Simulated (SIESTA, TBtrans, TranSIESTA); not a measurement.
# Transport through 7 atomic layers of InAs(001), As-terminated, between Mo(100) leads (relaxed at zero bias, lead layers held), part 4 of 4

Which level of theory is enough for the transmission of 7 atomic layers of InAs(001), As-terminated, between Mo(100) leads (relaxed at zero bias, lead layers held)? The current runs along the third cell vector; the first and last atoms are layers of the leads.

SIESTA 5.4.2, TranSIESTA 5.4.2 and TBtrans 5.4.2; PBE, numerical atomic orbitals (DZP), PseudoDojo norm-conserving files converted to PSML; other levels are named step by step (the session's first sound run).

So far, transmission at the Fermi level: step 6 (T(E) at 0 V) 0.118; step 8 (case basis SZP, periodic cell) 0.121. Also open channels of the lead: step 6 3.32.

**10. Transmission at zero bias**

This step: LDA, numerical atomic orbitals (DZP), PseudoDojo norm-conserving files converted to PSML; Hamiltonian of the periodic cell between leads' self-energies (TBtrans 5.4.2).

TBT.fdf reads:

```
TS.Voltage 0 eV
TBT.HS DEV.TSHS
%block TBT.k
  12 0 0 0.0
  0 12 0 0.0
  0 0 1 0.0
%endblock TBT.k
%block TBT.Contour.line
  from -0.62 eV to 0.62 eV
  delta 0.04 eV
  method mid-rule
%endblock TBT.Contour.line
TBT.T.Bulk true
TBT.DOS.Gf true
TBT.T.Eig 0
TBT.Elecs.Eta 0.0001 eV
%include DEV.fdf
```

Command:

```console
OMP_NUM_THREADS=1 mpirun -n 4 tbtrans TBT.fdf > lda.tbt0.out
```

The log of the run:

```text
[set-up: chosen lines alone; mixer, timer, moment and ruler lines and repeats of a warning are left out throughout]
                           *  WELCOME TO TBtrans  *
reinit: Reading from file TBT.fdf
reinit: System Label: DEV
tbt: Number of transport k-points = 74
tbt: Electronic temperature (reference)             =  300.0000 K
tbt: No applied bias
tbt:           >> Electrodes <<
tbt: >> Left
tbt:   Chemical shift                               =    0.000000 eV
tbt:   Electronic temperature                       =  300.000000 K
[...]
tbt:   Electronic temperature                       =  300.000000 K
tbt:   Electrode self-energy imaginary Eta          =  0.1000E-03 eV
ts:              >> TBtrans contour <<
 Left principal cell is perfect!
 Right principal cell is perfect!
Region (17): [A]-device
  [ 9 -- 25 ]
  [ 1 -- 8 ]
  [ 9 -- 14 ]
  [ 26 -- 33 ]
  [ 18 -- 25 ]
Region (3): [TRI] device region
tbt: [memory] sum of electrode and sparse: 18.463 MB
tbt: Estimated file size of DEV.TBT.nc: 5.461 MB
[...]
Currents (ensure entire Fermi function window):
Left -> Right, V [V] / I [A]:  0.00000     V /  0.00000     A
Left -> Right, V [V] / P [W]:  0.00000     V /  0.00000     W
```

It took 3.8 min on 4 MPI ranks of Arm Neoverse V1, shared host; peak memory 0.26 GiB.

One spin. The transmission by energy, zero at the Fermi level:

| energy (eV) | transmission |
| --- | --- |
| -0.600 | 0.121 |
| -0.560 | 0.0809 |
| -0.520 | 0.0938 |
| -0.480 | 0.136 |
| -0.440 | 0.150 |
| -0.400 | 0.144 |
| -0.360 | 0.167 |
| -0.320 | 0.150 |
| -0.280 | 0.160 |
| -0.240 | 0.189 |
| -0.200 | 0.162 |
| -0.160 | 0.182 |
| -0.120 | 0.160 |
| -0.080 | 0.143 |
| -0.040 | 0.144 |
| 0.000 | 0.109 |
| 0.040 | 0.0994 |
| 0.080 | 0.109 |
| 0.120 | 0.116 |
| 0.160 | 0.118 |
| 0.200 | 0.124 |
| 0.240 | 0.0954 |
| 0.280 | 0.149 |
| 0.320 | 0.150 |
| 0.360 | 0.141 |
| 0.400 | 0.143 |
| 0.440 | 0.139 |
| 0.480 | 0.148 |
| 0.520 | 0.158 |
| 0.560 | 0.171 |
| 0.600 | 0.219 |

The conductance is 0.118 G0, 4.3 % under that of the case periodic cell. Per area that is a resistance of 0.0218 Ω µm².

**11. The junction at zero bias**

This step: PBE, numerical atomic orbitals (DZP), PseudoDojo norm-conserving files converted to PSML; periodic run of the junction (SIESTA 5.4.2).

 The transverse mesh named in this case acts in the transmission step alone.

DEV.fdf reads:

```
SystemLabel DEV
NumberOfAtoms 33
NumberOfSpecies 3
%block ChemicalSpeciesLabel
  1 42 Mo
  2 33 As
  3 49 In
%endblock ChemicalSpeciesLabel
LatticeConstant 1.0 Ang
%block LatticeVectors
  4.468915 0.000000 0.000000
  0.000000 4.468915 0.000000
  0.000000 0.000000 31.477315
%endblock LatticeVectors
AtomicCoordinatesFormat Ang
%block AtomicCoordinatesAndAtomicSpecies
  0.000000 0.000000 0.790000 1
  2.234457 2.234457 0.790000 1
  2.234457 0.000000 2.370000 1
  0.000000 2.234457 2.370000 1
  0.000000 0.000000 3.950000 1
  2.234457 2.234457 3.950000 1
  2.234457 0.000000 5.530000 1
  0.000000 2.234457 5.530000 1
  -0.000001 -0.000001 7.077742 1
  2.234457 2.234457 7.138904 1
  2.234457 -0.000001 8.624289 1
  -0.000001 2.234457 8.589062 1
  -0.000000 -0.000000 10.002735 2
  2.234457 -0.000000 11.840691 3
  2.234457 2.234457 13.402746 2
  -0.000000 2.234457 14.948333 3
  -0.000000 -0.000000 16.492995 2
  2.234457 -0.000000 18.051161 3
  2.234456 2.234457 19.880033 2
  2.234456 -0.000001 21.262257 1
  -0.000000 2.234455 21.298899 1
  -0.000001 -0.000002 22.752733 1
  2.234456 2.234456 22.815861 1
  2.234457 -0.000001 24.372279 1
  -0.000001 2.234457 24.366807 1
  0.000000 0.000000 25.947315 1
  2.234457 2.234457 25.947315 1
  2.234457 0.000000 27.527315 1
  0.000000 2.234457 27.527315 1
  0.000000 0.000000 29.107315 1
  2.234457 2.234457 29.107315 1
  2.234457 0.000000 30.687315 1
  0.000000 2.234457 30.687315 1
%endblock AtomicCoordinatesAndAtomicSpecies
XC.Functional GGA
XC.Authors PBE
PAO.BasisSize DZP
PAO.EnergyShift 0.01 Ry
PAO.SplitNorm 0.15
Mesh.Cutoff 300 Ry
ElectronicTemperature 300 K
Spin non-polarized
MaxSCFIterations 200
SCF.MustConverge true
SCF.DM.Tolerance 0.0001
SCF.H.Tolerance 0.001 eV
SCF.Mixer.Method Pulay
SCF.Mixer.Weight 0.05
SCF.Mixer.History 10
WriteMullikenPop 1
%block kgrid.MonkhorstPack
  6 0 0 0.0
  0 6 0 0.0
  0 0 2 0.0
%endblock kgrid.MonkhorstPack
%block TS.Elecs
  Left
  Right
%endblock TS.Elecs
%block TS.Elec.Left
  HS ELEC.TSHS
  DM-init bulk
  chemical-potential Left
  semi-inf-direction -A3
  electrode-position 1
  bulk true
  Eta 0.0001 eV
  Out-of-core true
  tbt.Out-of-core false
%endblock TS.Elec.Left
%block TS.Elec.Right
  HS ELEC.TSHS
  DM-init bulk
  chemical-potential Right
  semi-inf-direction +A3
  electrode-position end -1
  bulk true
  Eta 0.0001 eV
  Out-of-core true
  tbt.Out-of-core false
%endblock TS.Elec.Right
%block TS.ChemPots
  Left
  Right
%endblock TS.ChemPots
%block TS.ChemPot.Left
  mu V/2
  contour.eq
    begin
      C-Left
      T-Left
    end
%endblock TS.ChemPot.Left
%block TS.Contour.C-Left
  part circle
  from -80.0 eV + V/2 to -10 kT + V/2
  points 40
  method g-legendre
%endblock TS.Contour.C-Left
%block TS.Contour.T-Left
  part tail
  from prev to inf
  points 10
  method g-fermi
%endblock TS.Contour.T-Left
%block TS.ChemPot.Right
  mu -V/2
  contour.eq
    begin
      C-Right
      T-Right
    end
%endblock TS.ChemPot.Right
%block TS.Contour.C-Right
  part circle
  from -80.0 eV - V/2 to -10 kT - V/2
  points 40
  method g-legendre
%endblock TS.Contour.C-Right
%block TS.Contour.T-Right
  part tail
  from prev to inf
  points 10
  method g-fermi
%endblock TS.Contour.T-Right
TS.Elecs.Neglect.Principal true
TS.Contours.Eq.Pole 2.5 eV
%block TS.Contours.nEq
  neq
%endblock TS.Contours.nEq
%block TS.Contour.nEq.neq
  part line
  from -|V|/2 - 5 kT to |V|/2 + 5 kT
  delta 0.02 eV
  method mid-rule
%endblock TS.Contour.nEq.neq
Diag.ParallelOverK true
SaveElectrostaticPotential true
DM.UseSaveDM true
SolutionMethod diagon
TS.HS.Save true
```

Command:

```console
OMP_NUM_THREADS=1 mpirun -n 4 siesta DEV.fdf > dense.scf0.out
```

The log of the run:

```text
[...]
initatomlists: Number of atoms, orbitals, and projectors:     33   620   594
siesta: k-grid: Number of k-points = 46
Attempting to read DM from file... Failed...
InitMesh: MESH = 48 x 48 x 360 = 829440
[...]
iscf     Eharris(eV)        E_KS(eV)     FreeEng(eV)     dDmax    Ef(eV) dHmax(eV)
[...]
scf:   27   -66661.337156   -66661.337154   -66661.377556  0.000035 -3.473699  0.002349
   scf:   28   -66661.337160   -66661.337157   -66661.377556  0.000047 -3.473716  0.001362
   scf:   29   -66661.337160   -66661.337159   -66661.377557  0.000024 -3.473778  0.001054
   scf:   30   -66661.337160   -66661.337159   -66661.377557  0.000011 -3.473800  0.000777
[...]
SCF Convergence by DM+H criterion
max |DM_out - DM_in|         :     0.0000108271
max |H_out - H_in|      (eV) :     0.0007766723
SCF cycle converged after 30 iterations
siesta:         Total =  -66661.337159
siesta:         Fermi =      -3.473800
Job completed
```

Elapsed: 7 min, on 4 MPI ranks; peak memory 1.7 GiB.

Counted from each run's Fermi level, the end layer's on-site energies lie 0.0040 eV from those of the bulk electrode, a small step on average.

**12. Transmission at zero bias**

This step: PBE, numerical atomic orbitals (DZP), PseudoDojo norm-conserving files converted to PSML; Hamiltonian of the periodic cell between leads' self-energies (TBtrans 5.4.2).

TBT.fdf: that of step 10 with these lines changed.

```diff
@@ -3,4 +3,4 @@
 %block TBT.k
-  12 0 0 0.0
-  0 12 0 0.0
+  24 0 0 0.0
+  0 24 0 0.0
   0 0 1 0.0
```

Command:

```console
OMP_NUM_THREADS=1 mpirun -n 4 tbtrans TBT.fdf > dense.tbt0.out
```

The log of the run:

```text
[set-up: chosen lines alone; mixer, timer, moment and ruler lines and repeats of a warning are left out throughout]
                           *  WELCOME TO TBtrans  *
reinit: Reading from file TBT.fdf
reinit: System Label: DEV
tbt: Number of transport k-points = 290
tbt: Electronic temperature (reference)             =  300.0000 K
tbt: No applied bias
tbt:           >> Electrodes <<
tbt: >> Left
tbt:   Chemical shift                               =    0.000000 eV
tbt:   Electronic temperature                       =  300.000000 K
[...]
Overlap          :  S(122,7608)|@R=2 = -0.528E-11
 Right principal cell is extending out with 128 elements:
    Atom 1 connects with atom 7
    Orbital 8 connects with orbital 122
    Hamiltonian value: |H(8,11522)|@R=-2 =  0.431E-06 eV
    Overlap          :  S(8,11522)|@R=-2 = -0.528E-11
Region (17): [A]-device
  [ 9 -- 25 ]
  [ 1 -- 8 ]
  [ 9 -- 14 ]
  [ 26 -- 33 ]
  [ 18 -- 25 ]
Region (3): [TRI] device region
tbt: [memory] sum of electrode and sparse: 18.859 MB
tbt: Estimated file size of DEV.TBT.nc: 21.381 MB
[...]
Currents (ensure entire Fermi function window):
Left -> Right, V [V] / I [A]:  0.00000     V /  0.00000     A
Left -> Right, V [V] / P [W]:  0.00000     V /  0.00000     W
```

Wall time 15 min (4 MPI ranks); peak memory 0.27 GiB.

One spin. Transmission against energy, zero at the Fermi level:

| energy (eV) | transmission |
| --- | --- |
| -0.600 | 0.113 |
| -0.560 | 0.0790 |
| -0.480 | 0.109 |
| -0.440 | 0.115 |
| -0.360 | 0.144 |
| -0.320 | 0.164 |
| -0.240 | 0.179 |
| -0.200 | 0.167 |
| -0.160 | 0.170 |
| -0.080 | 0.156 |
| -0.040 | 0.148 |
| 0.000 | 0.127 |
| 0.040 | 0.119 |
| 0.080 | 0.113 |
| 0.160 | 0.118 |
| 0.200 | 0.155 |
| 0.240 | 0.159 |
| 0.320 | 0.144 |
| 0.360 | 0.130 |
| 0.440 | 0.127 |
| 0.480 | 0.134 |
| 0.560 | 0.154 |
| 0.600 | 0.180 |

The conductance is 0.131 G0, 6.2 % over that of the case periodic cell. The layers next to the electrodes carry up to 3.5 times the density of states of their neighbours, as a mean over the energy window, which a clean join to the bulk electrodes would not give, so these densities of states aren't the junction's own. In two junctions of this kind that were run again with their own Hamiltonian in the electrode layers, the excess vanished and the conductance moved by 4 and 5 % (one of them with a smaller broadening too); single k-points can move more. Per area that is a resistance of 0.0196 Ω µm².

**13. The ladder of levels**

This step: transmission of one junction over levels of basis, functional and code, with cost (SIESTA post-processed).

The levels are set side by side. They share one geometry, unless a row names other leads, so they differ by the settings that each row names.

Times from shared hosts; unsound rungs are left out. Ladder, by row:

| level | program | T at E_F, sum over listed spins | conductance (G0) | r.m.s. of T(E) from the first row | core-minutes, all zero-bias steps |
| --- | --- | --- | --- | --- | --- |
| periodic cell | TBtrans | 0.118 | 0.1235 | 0 | 45.17 |
| basis SZP, periodic cell | TBtrans | 0.1209 | 0.1246 | 0.0161 | 18.74 |
| functional LDA, periodic cell | TBtrans | 0.1087 | 0.1182 | 0.01143 | 42.26 |
| periodic cell, transverse k mesh 24×24 | TBtrans | 0.1269 | 0.1312 | 0.01582 | 90.22 |

1e-10 stands for smaller values and for energies where a level's lead has no channel. Table of transmission by energy, zero at the Fermi level:

| energy (eV) | periodic cell | basis SZP, periodic cell | functional LDA, periodic cell | periodic cell, transverse k mesh … |
| --- | --- | --- | --- | --- |
| -0.600 | 0.104 | 0.0786 | 0.121 | 0.113 |
| -0.520 | 0.0805 | 0.0850 | 0.0938 | 0.0809 |
| -0.480 | 0.113 | 0.109 | 0.136 | 0.109 |
| -0.440 | 0.144 | 0.146 | 0.150 | 0.115 |
| -0.360 | 0.168 | 0.122 | 0.167 | 0.144 |
| -0.280 | 0.161 | 0.164 | 0.160 | 0.167 |
| -0.240 | 0.170 | 0.181 | 0.189 | 0.179 |
| -0.200 | 0.153 | 0.148 | 0.162 | 0.167 |
| -0.160 | 0.177 | 0.183 | 0.182 | 0.170 |
| -0.120 | 0.169 | 0.170 | 0.160 | 0.155 |
| -0.040 | 0.150 | 0.145 | 0.144 | 0.148 |
| 0.000 | 0.118 | 0.121 | 0.109 | 0.127 |
| 0.040 | 0.0982 | 0.102 | 0.0994 | 0.119 |
| 0.120 | 0.110 | 0.113 | 0.116 | 0.107 |
| 0.200 | 0.130 | 0.134 | 0.124 | 0.155 |
| 0.240 | 0.107 | 0.108 | 0.0954 | 0.159 |
| 0.280 | 0.123 | 0.133 | 0.149 | 0.153 |
| 0.320 | 0.147 | 0.0880 | 0.150 | 0.144 |
| 0.360 | 0.135 | 0.108 | 0.141 | 0.130 |
| 0.440 | 0.137 | 0.140 | 0.139 | 0.127 |
| 0.480 | 0.135 | 0.137 | 0.148 | 0.134 |
| 0.520 | 0.150 | 0.153 | 0.158 | 0.140 |
| 0.600 | 0.198 | 0.197 | 0.219 | 0.180 |

**14. Results**

```
conductance, periodic cell                                                           : 0.124 G₀
conductance, basis SZP, periodic cell                                                : 0.125 G₀
conductance, functional LDA, periodic cell                                           : 0.118 G₀
conductance, periodic cell, transverse k mesh 24×24                                  : 0.131 G₀
largest force component left on a free atom in the relaxation shown, at its settings : 0.0607 eV/Å
```

The conductance is 0.124 G0 by periodic cell and spans 0.118 (functional LDA, periodic cell) to 0.131 G0 (periodic cell, transverse k mesh 24×24) over the 4 levels of the ladder counted here; side tests aren't counted. So the choice hardly matters here. In the case periodic cell the junction passes 3.7 % of what the lead's channels allow. Among rungs that give a conductance the cost spans 19 to 90 core-minutes on shared hosts, where costs within about 30 % count as alike and the number of cycles enters too; among the ladder's rungs the cheapest within 10 % of the conductance by periodic cell is basis SZP, periodic cell, a match at the Fermi level that need not hold over the whole curve. In the case periodic cell T(E) doesn't run one way near the Fermi level; it lies from 0.098 to 0.15 within 0.08 eV. T(E) is not on one transverse mesh throughout (12×12 and 24×24), so differences between cases hold the meshes' errors too. The join to the bulk electrodes is poor in 2 of the transmission runs shown, as the density of states beside them shows, so differences of a few per cent between cases aren't significant. The barrier is strained to the lead's lattice, with one termination and registry; semilocal functionals give it too small a gap. Of the session's 16 records, 4 are not shown: repeated electrode runs and relaxations, cycles of the same form as earlier ones, some side tests of settings, or summaries that rest on unsound runs.

[Logs are printed without paths, hosts, clocks, repeated set-up lines and the standing remarks that a program may print on its own settings, such as how far it seeks lower states.]

[Hosts, paths, dates, database ids (printed as entryN), source tags and the programs' standing remarks are cut or masked in the printed files.]

[The hand estimate by Mott's formula is printed only where it lies within 25 % of the full integral.]
